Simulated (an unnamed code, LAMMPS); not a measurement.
# Which site? a vacancy of Si in amorphous SiO1.8 (101 atoms), part 2 of 5

Aim: make a vacancy of Si at several sites of amorphous SiO1.8 (101 atoms), relax each, and compare their energies.

unnamed code; Kohn-Sham DFT, revPBE, PAW (set soft_1), plane waves.

The cell: 36 Si and 65 O. The quench rate of 5 K/ps is many orders above laboratory rates. The starting topology of bonds comes from the classical model. Only the Γ point is sampled, in a cell whose shortest periodic width is 12 Å.

So far. Step 2 (Single point at the start): The r.m.s. force at the start is 1.6 eV/Å. Step 3 (Relaxation): The relaxation converged after 35 steps, 37.9 eV below its start, with a largest force component of 0.037 eV/Å.

## Step 4: Single point at the relaxed geometry

One more single point at the end of the walk gives the fuller output and checks the residual forces.

The input, input.yaml:

```yaml
crystal:
  lattice:
    - [11.5006, 0.0, 0.0]
    - [0.0, 11.5006, 0.0]
    - [0.0, 0.0, 11.5006]
  atoms:
    - { symbol: Si, position: [0.89891, 0.47795, 0.82966] }
    - { symbol: Si, position: [0.47726, 0.66208, 0.44664] }
    - { symbol: Si, position: [0.36106, 0.9636, 0.03283] }
    - { symbol: Si, position: [0.25812, 0.32302, 0.38735] }
    - { symbol: Si, position: [0.42921, 0.75005, 0.75006] }
    - { symbol: Si, position: [0.75998, 0.14497, 0.92379] }
    [... 89 atom lines left out ...]
    - { symbol: O, position: [0.67967, 0.59995, 0.28381] }
    - { symbol: O, position: [0.95112, 0.78802, 0.03792] }
    - { symbol: O, position: [0.85855, 0.79646, 0.81336] }
    - { symbol: O, position: [0.04599, 0.36923, 0.10892] }
    - { symbol: O, position: [0.49216, 0.76632, 0.87979] }
    - { symbol: O, position: [0.29218, 0.74184, 0.78792] }
kpoints:
  mp_grid: { grid: [1, 1, 1] }
hamiltonian:
  xc: revpbe
  pseudopotentials: { kind: paw, paw: { folder: soft_1 } }
scf:
  occupations: { method: fermi_dirac, width: 0.05 }
output:
  forces: true
  stress: true
  populations: intrinsic
  dos:
    method: { smearing: { sigma: 0.1 } }
    de: 0.1
    projected: { site_lists: { O: [O], Si: [Si] } }
  eigenvalues: true
  write_density: true
  write_potential: true
  volumetric_format: npy
```

Started as:

```console
> dft run input.yaml --threads 4 --pin off --max-ram 8192MiB --backend cpu --events-out ev --progress --plain --runs-dir out
```

Numbers of over 12 decimals in the logs are rounded to 6 here.

What it wrote:

```text
[...]
Crystal: 101 atoms, lattice volume = 1521.113 Å³
Basis set: ecut = 420 eV, 29711 PW (Γ), exchange–correlation on 160×160×160 points (8 copies of the dense FFT grid, shifted against one another)
Bands: 368, of which v1, the nominal top of the filled ones, is band 267 counted from 1 (266 counted from 0)
Symmetry: 1 space group operations
[...]
k-points: 1
[...]
SCF iter   1: F=—  HF=-60065.120248 eV  |F-HF|=—  |Δ(HF+E_count)|=         —  Δρ=1.12e-1  dr2=1.81e2  ethr=3.10e-3  ⟨swp⟩=6.0  Hψ=1654  notcnv=0  defer=45
[...]
SCF iter  13: F=-60018.109043 eV  HF=-60018.109043 eV  |F-HF|=7.12e-9  |Δ(HF+E_count)|=   8.61e-9  Δρ=8.75e-7  dr2=1.15e-8  ethr=1.87e-11  ⟨swp⟩=19.0  Hψ=3809  notcnv=0
SCF 1 converged in 13 iterations: F = -60018.109043 eV  dr2 = 1.15e-8
[...]
WARN: The input density's exchange-correlation potential varies sharply where the density is thin. Do not read a vacuum level from v_tot or v_xc, or from such a field of the output density. On a cell that repeats whose density bears no net charge and no dipole along the vacuum's axis use v_es (v_loc + v_h of the components); [...]
SCF converged after 13 iterations
Free energy (F): -60018.109043 eV
[...]
Internal energy: -60018.109043 eV  (E = F + TS)
E sigma→0 (E₀):  -60018.109043 eV
Fermi energy:    5.661984 eV
[...]
--- Forces (eV/Å), atoms counted from 1 ---
  atom   1  Si     0.01230410    -0.00634653    -0.00481981
  atom   2  Si     0.00154569     0.00151381    -0.00509000
  atom   3  Si     0.00891460     0.01152048     0.00236969
  atom   4  Si    -0.01736922    -0.00074866    -0.01248089
  atom   5  Si    -0.00358306    -0.00781098     0.00605529
  atom   6  Si     0.00304408     0.00949719    -0.01147828
  atom   7  Si     0.00965908     0.00945689     0.02523984
  atom   8  Si     0.00534761     0.00241118    -0.01287493
  atom   9  Si     0.01418787    -0.00925336    -0.00960127
  atom  10  Si     0.03760974    -0.00116095     0.00333350
  atom  11  Si    -0.00355201     0.02200362     0.00890402
  atom  12  Si    -0.00395278     0.00791341    -0.00444061
  atom  13  Si    -0.00187185    -0.02016154     0.02254188
  atom  14  Si     0.02093468     0.03152533    -0.03204106
[...]
atom 100  O      0.00263931    -0.00266569     0.00265939
  atom 101  O     -0.00109596    -0.00186607     0.00209810
  max |Σ_I F_I| component: 5.46e-5 eV/Å
--- Stress (GPa, compression-positive) ---
        1.735566       0.438214       0.089849
        0.438208       0.922041       0.261515
        0.089849       0.261519       0.204123
  P = ⅓ Tr σ = 0.9539 GPa (9.539 kbar)
--- Band table (eV) ---
[...]
--- intrinsic populations: 101 sites ---
  site symbol       q [e]
     0     Si      2.9828
     1     Si      3.1826
     2     Si      3.1704
[...]
100      O      6.8499
  spilling = -0.000000 (of n_electrons = 534.000000)
```

It took 16 s on 4 threads of Intel Xeon Platinum 8488C (Sapphire Rapids), shared host; peak memory 1.9 GiB; 61 s of CPU time.

The program notes that the exchange-correlation potential is rough where the density is thin.

Read from the output:

| Quantity | Value |
| --- | --- |
| free energy | -60018.1090 eV |
| free energy per atom | -594.2387 eV/atom |
| SCF cycles | 13 |
| pressure | 0.9539 GPa |
| r.m.s. force component | 0.00967 eV/Å |
| longest force | 0.04959 eV/Å |
| Fermi energy | 5.662 eV |
| gap (highest filled to lowest empty level) | 2.154 eV |

Intrinsic-atomic-orbital charges by element and coordination:

```tsv
element	coordination	atoms	mean charge (e)	spread	least	most
O	all	65	-0.840	0.0176	-0.886	-0.786
O	2	61	-0.843	0.0137	-0.886	-0.809
O	3	4	-0.795	0.0075	-0.807	-0.786
Si	all	36	1.52	0.315	0.794	1.74
Si	2	2	0.857	0.0395	0.817	0.896
Si	3	4	0.865	0.0887	0.794	1.02
Si	4	28	1.65	0.127	1.11	1.74
Si	5	2	1.67	0.0049	1.66	1.67
```

Density of states as counts of states in windows of 1 eV (from the Fermi level), total and the larger projections:

```tsv
from (eV)	to (eV)	total	O p	Si p	Si s	O s
-18	-14	0.0	0.0	0.0	0.0	0.0
-14	-13	8.2	5.1	0.3	2.4	0.3
-13	-12	18.5	11.7	1.1	4.6	0.8
-12	-11	18.3	12.1	1.8	3.3	0.8
-11	-10	30.4	21.8	4.8	2.7	0.7
-10	-9	43.1	32.9	8.0	1.1	0.5
-9	-8	27.9	21.8	4.3	0.4	1.0
-8	-7	44.0	36.8	4.3	0.4	1.7
-7	-6	68.2	61.2	3.9	0.4	1.4
-6	-5	81.9	76.4	2.8	0.4	1.0
-5	-4	47.3	44.7	1.3	0.3	0.4
-4	-3	4.2	3.4	0.4	0.2	0.1
-3	-2	5.8	1.5	1.6	2.3	0.2
-2	-1	5.5	1.3	1.7	2.2	0.2
-1	0	0.7	0.1	0.2	0.3	0.0
0	1	0.1	0.0	0.1	0.0	0.0
1	2	12.2	1.3	5.6	2.9	1.6
2	3	18.6	2.0	8.3	3.9	2.8
3	4	29.6	3.2	15.0	3.9	3.7
4	5	47.9	5.4	24.1	4.5	4.6
```

Between -25 and -18 eV lie 130 more states.

The levels nearest the highest filled one (over half full), pooled over k-points and spins:

```tsv
level less the highest filled one (eV)	occupation
-1.66	2
-1.36	2
-1.06	2
-0.789	2
-0.342	2
0	2
2.15	0
2.16	0
2.59	0
2.69	0
2.88	0
2.97	0
```

Electrostatic potential energy in the bc plane at fractional x = 0.345, with atoms of Si and O within 0.2 Å of it. With pseudopotentials it is smooth inside the atoms' cores, unlike the true potential.

Ten even steps from '_' (-34 eV) to '@' (10 eV), each cell a mean:
```
++++....==@@@@@@@@@@@@@@@@@@@@@@@@@@@@@@##**%%@@@@@@@@@@%%**----
%%==____..%%@@@@@@@@@@@@@@@@@@@@@@@@@@@@@@@@@@@@@@@@@@@@@@@@%%%%
@@##--::++%%@@@@@@@@@@@@@@@@@@@@@@@@@@@@@@@@@@@@@@@@@@@@@@@@@@@@
@@%%##****##%%@@@@@@@@@@@@@@@@@@@@@@@@@@@@@@@@%%%%@@@@@@@@@@@@@@
@@%%**++**##%%@@@@@@@@@@@@@@@@@@@@@@@@@@@@@@##====##%%@@@@@@@@@@
@@%%%%##**++##@@@@@@@@@@@@@@%%%%@@@@@@@@@@%%##====##%%%%@@@@@@@@
@@@@@@##..__..##@@@@@@@@@@++....**@@@@@@@@%%%%######%%@@@@@@@@@@
@@@@@@##..__..##@@@@@@@@%%::____==%%@@@@@@@@%%%%%%%%@@@@@@@@@@@@
@@@@@@%%++::==##%%@@@@@@%%**--==##@@@@@@@@@@@@@@@@@@@@@@@@@@@@@@
@@@@%%++....__--##%%@@@@@@%%%%%%%%@@@@@@%%**##@@@@@@@@@@@@@@@@@@
##==++--__==::..**%%@@@@@@@@%%%%@@@@@@##..__..**@@@@@@@@%%%%%%%%
--..::++::....==##%%@@@@@@@@@@@@@@@@@@##..____**@@@@@@@@%%%%%%%%
%%**##%%######%%%%%%%%%%@@@@@@@@@@@@@@@@##++##%%@@@@@@@@@@@@@@@@
@@@@@@@@@@@@@@%%%%######%%%%@@@@@@@@@@@@@@@@@@@@@@@@@@%%@@@@@@@@
@@@@@@@@@@@@@@@@%%##**##%%%%@@@@@@@@@@@@@@@@@@@@@@@@%%%%@@@@@@@@
@@@@@@@@@@@@@@@@%%==--**%%%%@@@@@@@@@@@@@@@@@@@@@@%%####%%@@@@@@
@@@@@@@@@@@@@@@@++____::%%@@@@@@@@@@@@@@@@@@**++**##++++**%%@@@@
@@@@@@@@@@@@@@@@##::..==%%@@@@@@@@%%%%####++______++==--**##**##
##@@@@@@@@@@@@@@@@%%%%%%%%%%@@@@%%**--..::==____::##****##::__..
##@@@@@@@@@@@@@@@@@@@@@@%%@@@@@@##==__--..::**##%%@@%%%%%%--__..
%%@@@@@@@@@@@@@@@@@@@@@@@@@@@@@@%%==__....::##%%@@@@@@@@@@%%****
++##%%@@@@@@@@@@@@@@@@@@@@@@@@@@%%##++--::==##@@@@@@@@@@%%**----
__++%%@@@@@@@@@@@@@@@@@@@@@@@@@@@@@@%%==____::%%@@@@@@@@##::::::
__++%%%%@@@@@@@@@@@@@@@@@@@@@@@@@@@@@@++____::%%@@@@@@@@##::::::
```
Columns run along b (11.5 Å; values clipped at the 3rd and 97th percentile), rows up along c (11.5 Å). Atoms in or near the plane, at fractional coordinates: Si at (0.96, 0.03), Si at (0.17, 0.56), Si at (0.61, 0.16), O at (0.72, 0.25), O at (0.66, 0.03), O at (0.09, 0.94), O at (0.67, 0.53), O at (0.46, 0.69), O at (0.16, 0.70).

Valence density in the bc plane at fractional x = 0.345, with atoms of Si and O within 0.2 Å of it. It is the smooth field of the valence electrons, not physical close to the nuclei.

Ten steps, logarithmic in the rise over the least value, from '0' (0.0 e/Å³) to '9' (6.9 e/Å³), each cell a mean:
```
46887410000000000024564210123333
47998520000000000001221100011223
35776410000000000000011111100111
23444210000000000000013443210001
12233321000000110000125665310001
11246653100023443100125665321111
01358985210147886310123444321100
01258986310248996410011222232210
11246664210136775311122111232210
33333333210123332113565321122112
66653223211112221125898631111124
78754333321123331125898631111124
56543333321234432113565422333223
22211122222223321001222223454211
00000011234322110000111113443210
00000012467532100000112222332110
10000013689742100001246654322222
31000013588642112222469986434565
63100001345421223433468975335798
53100000011111123432345543235798
42000000000000122333343211113565
32100000000000001235665310112344
33211000000000000146998521123432
34443200000000000136998421124433
```
Columns run along b (11.5 Å), rows up along c (11.5 Å). Atoms in or near the plane, at fractional coordinates: Si at (0.96, 0.03), Si at (0.17, 0.56), Si at (0.61, 0.16), O at (0.72, 0.25), O at (0.66, 0.03), O at (0.09, 0.94), O at (0.67, 0.53), O at (0.46, 0.69), O at (0.16, 0.70).

The highest filled and lowest empty levels differ by 2.15 eV (at Γ alone); a semilocal functional tends to put such gaps too low. In a disordered cell it changes from sample to sample, and tail or defect levels can set it. Mean intrinsic-atomic-orbital charges: O -0.84, Si +1.52 e. The largest share in the top eV of filled states is Si s (41 % of the projected weight), and in the lowest eV of empty states Si p (50 % of the projected weight).

[end of part 2 of 5]

[Logs are printed without paths, hosts, clocks, repeated set-up lines and the standing remarks that a program may print on its own settings, such as how far it seeks lower states.]

[Hosts, paths, dates, database ids (printed as entryN), source tags and the programs' standing remarks are cut or masked in the printed files.]
